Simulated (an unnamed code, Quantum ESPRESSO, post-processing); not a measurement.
# 1T-CdBr2, layer by layer, part 5 of 7

What does each added layer of 1T-CdBr2 bring in screening, and what does it do to the gap?

Quantum ESPRESSO 7.5; plane-wave DFT, PBE, GBRV ultrasoft pseudopotentials; geometry by the unnamed code with PAW datasets.

So far. Step 7 (Bands along a path, 1 layer: no field): Along this path the valence top lies at Γ and the conduction bottom at Γ. Step 13 (Potential by pp.x, 2 layers): The slope in the vacuum is 0.100 eV/Å for an applied 0.10 V/Å, as it should be.

## (14) Bands along a path, 2 layers: no field

Contents of n2.f0.bands.in:

```
&control
  prefix = 'n2.f0.bands'
  outdir = './out'
  pseudo_dir = './pseudo'
  calculation = 'bands'
  tefield = .true.
  dipfield = .true.
/
&system
  ibrav = 0
  nat = 6
  ntyp = 2
  ecutwfc = 40
  ecutrho = 200
  occupations = 'smearing'
  smearing = 'fd'
  degauss = 0.004
  edir = 3
  emaxpos = 0.97
  eopreg = 0.04
  eamp = 0.0
  nbnd = 30
/
&electrons
  conv_thr = 1e-07
  mixing_beta = 0.4
  electron_maxstep = 120
  mixing_mode = 'local-TF'
/
ATOMIC_SPECIES
  Br  79.9040  br_pbe_v1.4.uspp.F.UPF
  Cd  112.4140  cd_pbe_v1.uspp.F.UPF
CELL_PARAMETERS angstrom
  3.99611418982070 -0.00000000000000 0.00000000000000
  -1.99805709491035 3.46073640480820 0.00000000000000
  0.00000000000000 0.00000000000000 24.63794544300000
ATOMIC_POSITIONS crystal
  Br  0.666666666667 0.333333333333 0.307667450825
  Cd  0.000000000000 0.000000000000 0.371942344887
  Br  0.333333333333 0.666666666667 0.436002209482
  Br  0.666666666667 0.333333333333 0.563997788683
  Cd  -0.000000000000 -0.000000000000 0.628057658545
  Br  0.333333333333 0.666666666667 0.692332547579
K_POINTS crystal_b
4
  0.0000000000 0.0000000000 0.0000000000 12
  0.5000000000 0.0000000000 0.0000000000 12
  0.3333333333 0.3333333333 0.0000000000 12
  0.0000000000 0.0000000000 0.0000000000 1
```

Run with:

```sh
> cp -r out/n2.f0.save out/n2.f0.bands.save
> cp out/n2.f0.xml out/n2.f0.bands.xml
> OMP_NUM_THREADS=1 mpirun -n 4 pw.x -nk 4 -in n2.f0.bands.in > n2.f0.bands.out
```

Log:

```text
[banner, memory and clock lines left out]
Program PWSCF v.7.5 starts

          URL

     Presently no symmetry can be used with electric field

     Atomic positions and unit cell read from directory:
     ./out/n2.f0.bands.save/

     G-vector sticks info

     bravais-lattice index     =            0
     lattice parameter (alat)  =       7.5516  a.u.
     unit-cell volume          =    2299.3628 (a.u.)^3
     number of atoms/cell      =            6
     number of atomic types    =            2
     number of electrons       =        52.00
     number of Kohn-Sham states=           30
     kinetic-energy cutoff     =      40.0000  Ry
     charge density cutoff     =     200.0000  Ry
     Exchange-correlation= SLA  PW   PBE  PBE
                           (   1   4   3   4   0   0   0)

     celldm(1)=   7.551561  celldm(2)=   0.000000  celldm(3)=   0.000000
     celldm(4)=   0.000000  celldm(5)=   0.000000  celldm(6)=   0.000000

     crystal axes: (cart. coord. in units of alat)
               a(1) = (   1.000000  -0.000000   0.000000 )
               a(2) = (  -0.500000   0.866025   0.000000 )
               a(3) = (   0.000000   0.000000   6.165476 )

     reciprocal axes: (cart. coord. in units 2 pi/alat)
               b(1) = (  1.000000  0.577350 -0.000000 )
               b(2) = (  0.000000  1.154701 -0.000000 )
               b(3) = ( -0.000000 -0.000000  0.162193 )

     PseudoPot. # 1 for Br read from file:
     ./pseudo/br_pbe_v1.4.uspp.F.UPF
     Pseudo is Ultrasoft + core correction, Zval =  7.0
     Generated by new atomic code, or converted to UPF format
     Using radial grid of  879 points,  6 beta functions with:
                l(1) =   0
                l(2) =   0
                l(3) =   1
                l(4) =   1
                l(5) =   2
                l(6) =   2
     Q(r) pseudized with  8 coefficients,  rinner =    1.100   1.100   1.100
                                                       1.100   1.100

     PseudoPot. # 2 for Cd read from file:
     ./pseudo/cd_pbe_v1.uspp.F.UPF
     Pseudo is Ultrasoft + core correction, Zval = 12.0
     Generated by new atomic code, or converted to UPF format
     Using radial grid of  889 points,  6 beta functions with:
                l(1) =   0
                l(2) =   0
                l(3) =   1
                l(4) =   1
                l(5) =   2
                l(6) =   2
     Q(r) pseudized with  6 coefficients,  rinner =    1.000   1.000   1.000
                                                       1.000   1.000

     atomic species   valence    mass     pseudopotential
     Br                7.00    79.90400     Br( 1.00)
     Cd               12.00   112.41400     Cd( 1.00)

     No symmetry found

   Cartesian axes

     site n.     atom                  positions (alat units)
         1        Br     tau(   1) = (   0.5000000   0.2886751   1.8969162  )
         2        Cd     tau(   2) = (   0.0000000   0.0000000   2.2932015  )
         3        Br     tau(   3) = (  -0.0000000   0.5773503   2.6881611  )
         4        Br     tau(   4) = (   0.5000000   0.2886751   3.4773147  )
         5        Cd     tau(   5) = (   0.0000000   0.0000000   3.8722743  )
         6        Br     tau(   6) = (  -0.0000000   0.5773503   4.2685596  )

     number of k points=    37  Fermi-Dirac smearing, width (Ry)=  0.0040
                       cart. coord. in units 2pi/alat
        k(    1) = (   0.0000000   0.0000000   0.0000000), wk =   0.0540541
        k(    2) = (   0.0416667   0.0240563   0.0000000), wk =   0.0540541
        k(    3) = (   0.0833333   0.0481125   0.0000000), wk =   0.0540541
        k(    4) = (   0.1250000   0.0721688   0.0000000), wk =   0.0540541
        k(    5) = (   0.1666667   0.0962250   0.0000000), wk =   0.0540541
        k(    6) = (   0.2083333   0.1202813   0.0000000), wk =   0.0540541
        k(    7) = (   0.2500000   0.1443376   0.0000000), wk =   0.0540541
        k(    8) = (   0.2916667   0.1683938   0.0000000), wk =   0.0540541
        k(    9) = (   0.3333333   0.1924501   0.0000000), wk =   0.0540541
        k(   10) = (   0.3750000   0.2165064   0.0000000), wk =   0.0540541
        k(   11) = (   0.4166667   0.2405626   0.0000000), wk =   0.0540541
        k(   12) = (   0.4583333   0.2646189   0.0000000), wk =   0.0540541
        k(   13) = (   0.5000000   0.2886751   0.0000000), wk =   0.0540541
        k(   14) = (   0.4861111   0.3127314   0.0000000), wk =   0.0540541
        k(   15) = (   0.4722222   0.3367877   0.0000000), wk =   0.0540541
        k(   16) = (   0.4583333   0.3608439   0.0000000), wk =   0.0540541
        k(   17) = (   0.4444444   0.3849002   0.0000000), wk =   0.0540541
        k(   18) = (   0.4305556   0.4089564   0.0000000), wk =   0.0540541
        k(   19) = (   0.4166667   0.4330127   0.0000000), wk =   0.0540541
        k(   20) = (   0.4027778   0.4570690   0.0000000), wk =   0.0540541
        k(   21) = (   0.3888889   0.4811252   0.0000000), wk =   0.0540541
        k(   22) = (   0.3750000   0.5051815   0.0000000), wk =   0.0540541
        k(   23) = (   0.3611111   0.5292377   0.0000000), wk =   0.0540541
        k(   24) = (   0.3472222   0.5532940   0.0000000), wk =   0.0540541
        k(   25) = (   0.3333333   0.5773503   0.0000000), wk =   0.0540541
        k(   26) = (   0.3055556   0.5292377   0.0000000), wk =   0.0540541
        k(   27) = (   0.2777778   0.4811252   0.0000000), wk =   0.0540541
        k(   28) = (   0.2500000   0.4330127   0.0000000), wk =   0.0540541
        k(   29) = (   0.2222222   0.3849002   0.0000000), wk =   0.0540541
        k(   30) = (   0.1944444   0.3367877   0.0000000), wk =   0.0540541
        k(   31) = (   0.1666667   0.2886751   0.0000000), wk =   0.0540541
        k(   32) = (   0.1388889   0.2405626   0.0000000), wk =   0.0540541
        k(   33) = (   0.1111111   0.1924501   0.0000000), wk =   0.0540541
        k(   34) = (   0.0833333   0.1443376   0.0000000), wk =   0.0540541
        k(   35) = (   0.0555556   0.0962250   0.0000000), wk =   0.0540541
        k(   36) = (   0.0277778   0.0481125   0.0000000), wk =   0.0540541
        k(   37) = (   0.0000000   0.0000000   0.0000000), wk =   0.0540541

     Dense  grid:   109457 G-vectors     FFT dimensions: (  36,  36, 216)

     Smooth grid:    78607 G-vectors     FFT dimensions: (  32,  32, 192)

     Check: negative core charge=   -0.000001

     The potential is recalculated from file :
     ./out/n2.f0.bands.save/charge-density

     negative rho (up, down):  4.900E-02 0.000E+00

     Adding external electric field

     Computed dipole along edir(3) :
        Dipole               -0.0001 Ry au,         -0.0003 Debye
[...]
-2.0291  -1.9025   1.9022   2.0425   4.2816   4.3528

          k = 0.4722 0.3368 0.0000 (  9810 PWs)   bands (ev):

   -15.0220 -14.9714 -14.9560 -14.9542  -8.6163  -8.6152  -8.5704  -8.5651
    -8.4245  -8.4161  -8.3097  -8.3093  -8.2813  -8.2778  -5.2774  -5.2400
    -4.6109  -4.3964  -3.3961  -3.2519  -3.1461  -3.0468  -2.1867  -2.0880
    -2.0386  -1.9390   1.9490   2.0734   4.3399   4.4268

          k = 0.4583 0.3608 0.0000 (  9820 PWs)   bands (ev):

   -15.0185 -14.9693 -14.9537 -14.9523  -8.6102  -8.6097  -8.5626  -8.5576
    -8.4241  -8.4158  -8.3145  -8.3141  -8.2865  -8.2834  -5.2656  -5.2349
    -4.5849  -4.3699  -3.4094  -3.3164  -3.2046  -3.0619  -2.2126  -2.1027
    -2.0517  -1.9812   2.0222   2.1199   4.4316   4.5443

          k = 0.4444 0.3849 0.0000 (  9794 PWs)   bands (ev):

   -15.0138 -14.9668 -14.9507 -14.9497  -8.6025  -8.6015  -8.5521  -8.5475
    -8.4235  -8.4154  -8.3210  -8.3205  -8.2936  -8.2911  -5.2495  -5.2282
    -4.5489  -4.3333  -3.4516  -3.3925  -3.2538  -3.0959  -2.2414  -2.1579
    -2.0669  -2.0012   2.1151   2.1757   4.5495   4.6973

          k = 0.4306 0.4090 0.0000 (  9808 PWs)   bands (ev):

   -15.0082 -14.9642 -14.9471 -14.9463  -8.5932  -8.5909  -8.5395  -8.5354
    -8.4229  -8.4151  -8.3290  -8.3284  -8.3024  -8.3005  -5.2295  -5.2205
    -4.5038  -4.2873  -3.5324  -3.4747  -3.2793  -3.1516  -2.2670  -2.2426
    -2.0833  -2.0032   2.2197   2.2337   4.6843   4.8753

          k = 0.4167 0.4330 0.0000 (  9810 PWs)   bands (ev):

   -15.0018 -14.9619 -14.9430 -14.9422  -8.5821  -8.5784  -8.5255  -8.5221
    -8.4223  -8.4148  -8.3380  -8.3373  -8.3124  -8.3113  -5.2123  -5.2065
    -4.4501  -4.2324  -3.6357  -3.5577  -3.2949  -3.2284  -2.3325  -2.2859
    -2.0999  -2.0022   2.2873   2.3275   4.8258   5.0654

          k = 0.4028 0.4571 0.0000 (  9796 PWs)   bands (ev):

   -14.9950 -14.9600 -14.9386 -14.9379  -8.5694  -8.5644  -8.5109  -8.5085
    -8.4216  -8.4145  -8.3478  -8.3471  -8.3234  -8.3228  -5.2044  -5.1815
    -4.3889  -4.1698  -3.7448  -3.6366  -3.3222  -3.3169  -2.4110  -2.2990
    -2.1148  -2.0039   2.3317   2.4300   4.9646   5.2516

          k = 0.3889 0.4811 0.0000 (  9788 PWs)   bands (ev):

   -14.9880 -14.9586 -14.9343 -14.9336  -8.5555  -8.5493  -8.4974  -8.4963
    -8.4201  -8.4140  -8.3581  -8.3572  -8.3347  -8.3342  -5.1976  -5.1561
    -4.3220  -4.1006  -3.8490  -3.7070  -3.4262  -3.3550  -2.4664  -2.3113
    -2.1244  -2.0098   2.3645   2.5201   5.0923   5.4104

          k = 0.3750 0.5052 0.0000 (  9778 PWs)   bands (ev):

   -14.9810 -14.9580 -14.9304 -14.9297  -8.5409  -8.5338  -8.4880  -8.4869
    -8.4167  -8.4120  -8.3682  -8.3674  -8.3456  -8.3446  -5.1924  -5.1325
    -4.2516  -4.0269  -3.9410  -3.7649  -3.5329  -3.4113  -2.4929  -2.3289
    -2.1250  -2.0204   2.3854   2.5921   5.2025   5.4859

          k = 0.3611 0.5292 0.0000 (  9796 PWs)   bands (ev):

   -14.9744 -14.9584 -14.9273 -14.9266  -8.5262  -8.5185  -8.4856  -8.4822
    -8.4103  -8.4076  -8.3779  -8.3772  -8.3549  -8.3534  -5.1892  -5.1132
    -4.1823  -4.0149  -3.9523  -3.8074  -3.6328  -3.4790  -2.4916  -2.3555
    -2.1154  -2.0355   2.3965   2.6427   5.2904   5.4577

          k = 0.3472 0.5533 0.0000 (  9800 PWs)   bands (ev):

   -14.9684 -14.9601 -14.9253 -14.9246  -8.5121  -8.5046  -8.4899  -8.4844
    -8.4015  -8.4004  -8.3865  -8.3859  -8.3617  -8.3597  -5.1878  -5.1006
    -4.1232  -4.0658  -3.8860  -3.8335  -3.7120  -3.5422  -2.4685  -2.3904
    -2.0978  -2.0544   2.4008   2.6713   5.3522   5.4146

          k = 0.3333 0.5774 0.0000 (  9804 PWs)   bands (ev):

   -14.9635 -14.9634 -14.9247 -14.9239  -8.5001  -8.4999  -8.4923  -8.4920
    -8.3937  -8.3933  -8.3932  -8.3929  -8.3644  -8.3623  -5.1876  -5.0963
    -4.0911  -4.0911  -3.8491  -3.8490  -3.7445  -3.5714  -2.4311  -2.4310
    -2.0762  -2.0761   2.4014   2.6801   5.3861   5.3861

          k = 0.3056 0.5292 0.0000 (  9802 PWs)   bands (ev):

   -14.9768 -14.9592 -14.9271 -14.9262  -8.5262  -8.5182  -8.4833  -8.4797
    -8.4011  -8.4000  -8.3914  -8.3908  -8.3538  -8.3524  -5.1858  -5.1098
    -4.1304  -4.0730  -3.8935  -3.8437  -3.6473  -3.4675  -2.5161  -2.3413
    -2.1177  -2.0336   2.4041   2.6543   5.3705   5.3808

          k = 0.2778 0.4811 0.0000 (  9780 PWs)   bands (ev):

   -15.0023 -14.9700 -14.9338 -14.9287  -8.5543  -8.5464  -8.4813  -8.4808
    -8.4013  -8.4008  -8.3989  -8.3981  -8.3395  -8.3386  -5.1732  -5.1331
    -4.1852  -4.0442  -3.8796  -3.7869  -3.4678  -3.2814  -2.5833  -2.2919
    -2.1135  -2.0076   2.4215   2.6019   5.3251   5.3702

          k = 0.2500 0.4330 0.0000 (  9810 PWs)   bands (ev):

   -15.0418 -14.9993 -14.9443 -14.9292  -8.5782  -8.5712  -8.4904  -8.4875
    -8.4094  -8.4083  -8.4045  -8.4022  -8.3337  -8.3330  -5.1431  -5.1409
    -4.1741  -4.0322  -3.7316  -3.7149  -3.2750  -3.0855  -2.6037  -2.3092
    -2.0435  -2.0085   2.4583   2.5513   5.2685   5.3432

          k = 0.2222 0.3849 0.0000 (  9808 PWs)   bands (ev):

   -15.0943 -15.0435 -14.9577 -14.9310  -8.5963  -8.5907  -8.5049  -8.4989
    -8.4215  -8.4202  -8.4135  -8.4091  -8.3383  -8.3375  -5.1204  -5.0966
    -4.0816  -3.9529  -3.6446  -3.5480  -3.0889  -2.8981  -2.5587  -2.3251
    -2.0387  -1.9711   2.5064   2.5162   5.2081   5.2826

          k = 0.1944 0.3368 0.0000 (  9817 PWs)   bands (ev):

   -15.1570 -15.0985 -14.9736 -14.9355  -8.6098  -8.6055  -8.5268  -8.5170
    -8.4351  -8.4334  -8.4224  -8.4181  -8.3514  -8.3506  -5.0700  -5.0442
    -3.9138  -3.7930  -3.5621  -3.3676  -2.9192  -2.7277  -2.4561  -2.3033
    -2.0916  -1.9225   2.4963   2.5433   5.0824   5.2010

          k = 0.1667 0.2887 0.0000 (  9837 PWs)   bands (ev):

   -15.2254 -15.1599 -14.9914 -14.9425  -8.6211  -8.6181  -8.5566  -8.5443
    -8.4508  -8.4481  -8.4259  -8.4230  -8.3688  -8.3680  -5.0011  -4.9975
    -3.6935  -3.5598  -3.4266  -3.2045  -2.7760  -2.5765  -2.3284  -2.2372
    -2.1473  -1.9016   2.4785   2.5289   4.9501   5.1085

          k = 0.1389 0.2406 0.0000 (  9863 PWs)   bands (ev):

   -15.2944 -15.2231 -15.0098 -14.9512  -8.6329  -8.6309  -8.5903  -8.5780
    -8.4703  -8.4659  -8.4237  -8.4220  -8.3845  -8.3838  -4.9790  -4.9162
    -3.4522  -3.2698  -3.2033  -3.0515  -2.6732  -2.4442  -2.2502  -2.1438
    -2.1331  -1.9021   2.4170   2.4388   4.8992   4.9914

          k = 0.1111 0.1925 0.0000 (  9859 PWs)   bands (ev):

   -15.3590 -15.2828 -15.0275 -14.9606  -8.6460  -8.6449  -8.6224  -8.6125
    -8.4936  -8.4870  -8.4179  -8.4168  -8.3941  -8.3937  -4.9786  -4.8404
    -3.2009  -2.9479  -2.9226  -2.8901  -2.6129  -2.3344  -2.2328  -2.0552
    -2.0264  -1.9057   2.1925   2.3514   4.6639   4.7273

          k = 0.0833 0.1443 0.0000 (  9873 PWs)   bands (ev):

   -15.4145 -15.3346 -15.0431 -14.9695  -8.6601  -8.6593  -8.6493  -8.6429
    -8.5173  -8.5086  -8.4109  -8.4102  -8.3982  -8.3978  -4.9917  -4.7807
    -2.9700  -2.7151  -2.6974  -2.6279  -2.5091  -2.2513  -2.1698  -2.0113
    -1.9305  -1.8773   1.8923   2.2103   4.2807   4.3403

          k = 0.0556 0.0962 0.0000 (  9869 PWs)   bands (ev):

   -15.4570 -15.3745 -15.0554 -14.9767  -8.6729  -8.6723  -8.6691  -8.6660
    -8.5368  -8.5265  -8.4045  -8.4040  -8.3991  -8.3986  -5.0084  -4.7405
    -2.8722  -2.5347  -2.5087  -2.3731  -2.3545  -2.2019  -2.0315  -1.9829
    -1.8675  -1.8279   1.5838   2.0441   3.9172   3.9787

          k = 0.0278 0.0481 0.0000 (  9851 PWs)   bands (ev):

   -15.4836 -15.3996 -15.0632 -14.9815  -8.6820  -8.6815  -8.6810  -8.6803
    -8.5493  -8.5381  -8.4002  -8.3997  -8.3988  -8.3984  -5.0212  -4.7183
    -2.8688  -2.3770  -2.3173  -2.2751  -2.2457  -2.2036  -1.9044  -1.8767
    -1.8348  -1.7964   1.3465   1.9071   3.6536   3.7221

          k = 0.0000 0.0000 0.0000 (  9867 PWs)   bands (ev):

   -15.4927 -15.4082 -15.0658 -14.9831  -8.6854  -8.6854  -8.6848  -8.6848
    -8.5536  -8.5421  -8.3986  -8.3986  -8.3982  -8.3982  -5.0260  -4.7113
    -2.8734  -2.2742  -2.2742  -2.2561  -2.2121  -2.2121  -1.8516  -1.8516
    -1.7903  -1.7903   1.2559   1.8537   3.5563   3.6288

     XML data file, pseudopotentials, collected wavefunctions

[key lines of the parts left out:]
Dipole field         -0.0000 Ry au,
```

Read from the output:

| Item | Value |
| --- | --- |
| dipole along the normal | -6.25e-5 e·Å |
| valence top, on the run's zero | -1.790 eV |
| conduction bottom, on the run's zero | 1.256 eV |
| gap by band count | 3.046 eV |

Band numbers count within the set of bands kept for display. Electronic bands along the path, in eV, zero at the highest filled level of the SCF mesh; v1 is the highest filled band, c1 the lowest empty one:

| point | v4 | v3 | v2 | v1 | c1 | c2 | c3 | c4 |
| --- | --- | --- | --- | --- | --- | --- | --- | --- |
| Γ | -0.06 | -0.06 | 0.00 | 0.00 | 3.05 | 3.64 | 5.35 | 5.42 |
| halfway | -0.68 | -0.24 | -0.15 | -0.04 | 4.04 | 4.26 | 6.12 | 6.38 |
| M | -0.37 | -0.30 | -0.24 | -0.10 | 3.68 | 3.82 | 6.05 | 6.12 |
| halfway | -0.54 | -0.50 | -0.31 | -0.21 | 4.08 | 4.12 | 6.62 | 6.86 |
| K | -0.64 | -0.64 | -0.29 | -0.29 | 4.19 | 4.47 | 7.18 | 7.18 |
| halfway | -0.54 | -0.45 | -0.36 | -0.11 | 4.27 | 4.32 | 6.74 | 6.90 |
| Γ | -0.06 | -0.06 | 0.00 | 0.00 | 3.05 | 3.64 | 5.35 | 5.42 |

Along this path the valence top lies at Γ and the conduction bottom at Γ.

## (15) Polarisability from the dipole between 0 and 0.1 V/A, 2 layers

Numbers from this step:

* polarisability a cell: 10.18 Å³
* sheet polarisability 4πα/A: 9.254 Å

The change of the potential energy, second field less first by z:

z (Å), change of the potential energy, second field less first (eV) and a bar from the least value:
```
        0     -0.384 #######
        1     -0.669 
        2     -0.569 ##
        3     -0.469 #####
        4     -0.369 #######
        5     -0.270 #########
        6     -0.178 ############
        7     -0.121 #############
        8     -0.105 #############
        9     -0.090 ##############
       10     -0.070 ##############
       11     -0.058 ##############
       12     -0.020 ###############
       13      0.039 #################
       14      0.063 #################
       15      0.075 ##################
       16      0.096 ##################
       17      0.108 ##################
       18      0.134 ###################
       19      0.209 #####################
       20      0.306 #######################
       21      0.406 #########################
       22      0.506 ############################
       23      0.606 ##############################
       24      0.548 #############################
```

(Part 5 of 7 ends here.)

[Logs are printed without paths, hosts, clocks, repeated set-up lines and the standing remarks that a program may print on its own settings, such as how far it seeks lower states.]

[Hosts, paths, dates, database ids (printed as entryN), source tags and the programs' standing remarks are cut or masked in the printed files.]

[Maps of the electrostatic potential energy from the unnamed code leave out the sawtooth potential of an applied field or a dipole correction, so their vacuum need not be flat; planar profiles and work functions include it.]
